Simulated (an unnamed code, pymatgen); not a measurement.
## Indexing a powder pattern

A single-phase powder gives the lines below with neutrons of λ = 2.0775 Å. Its formula is Nb4C2N. Its calculated density is 7.84 g/cm³.

The pattern is calculated, not measured: kinematic powder neutron diffraction, constant wavelength, bound coherent scattering lengths of natural elements, Lorentz factor 1/(sin² θ cos θ), nuclear scattering alone (pymatgen; no thermal factor). Listed are all lines between 0° and 80°.

```csv
2θ (°),I
27.252,1.0
30.397,23.3
38.686,1.1
47.965,3.0
50.168,4.5
55.863,100.0
56.221,48.8
63.245,0.9
64.931,12.7
70.331,1.0
78.363,4.7
78.666,8.5
```

**Task.** Index the lines, give the cell and say what the absences tell of the space group.

A cell with tetragonal axes accounts for every line: 1/d² = (h² + k²)/a² + l²/c². Least squares over the listed lines gives 1/a² = 0.050837 and 1/c² = 0.012859 Å⁻².

```
2θ (°)  1/d² obs  hkl  1/d² calc
27.252   0.05144  002    0.05144
30.397   0.06370  101    0.06370
38.686   0.10168  110    0.10167
47.965   0.15311  112    0.15311
50.168   0.16657  103    0.16657
55.863   0.20335  200    0.20335
56.221   0.20575  004    0.20575
63.245   0.25478  202    0.25479
64.931   0.26705  211    0.26705
70.331   0.30742  114    0.30742
78.363   0.36992  213    0.36992
78.666   0.37232  105    0.37232
```

Cell: a = 4.4352 Å, c = 8.8184 Å; volume 173.5 Å³.

All indices obey h+k+l=2n, so the lattice is body-centred (I). The space group sets no further condition on zones or rows. Absences alone leave I4, I-4, I4/m, I422, I4mm, I-4m2, I-42m and I4/mmm; intensities must choose among them.

Z = ρV/(1.6605 M) = 7.84 × 173.5/(1.6605 × 409.65) = 2.00, so Z = 2.

The pattern was computed from this structure, Nb₄C₂N, I4/mmm (no. 139):

```csv
site,atom,x,y,z
4c,Nb,0,1/2,0
4e,Nb,0,0,0.2410
2a,N,0,0,0
4d,C,0,1/2,1/4
```

A made-up structure: cell and coordinates come from a r2SCAN relaxation of a made-up starting structure.

Wall times of the underlying runs (Nb4C2N), all on 4 threads of Arm Neoverse V1, shared host:

| program | run | level | atoms | k-mesh | cutoff | wall time |
| --- | --- | --- | --- | --- | --- | --- |
| pymatgen | neutron powder pattern | – | – | – | – | 1.4 s |
| unnamed code | cell relaxation | r2SCAN | 7 | 9×9×9 | 500 eV | 54 s |

[Logs are printed without paths, hosts, clocks, repeated set-up lines and the standing remarks that a program may print on its own settings, such as how far it seeks lower states.]

[A formula made up here can match a known compound.]
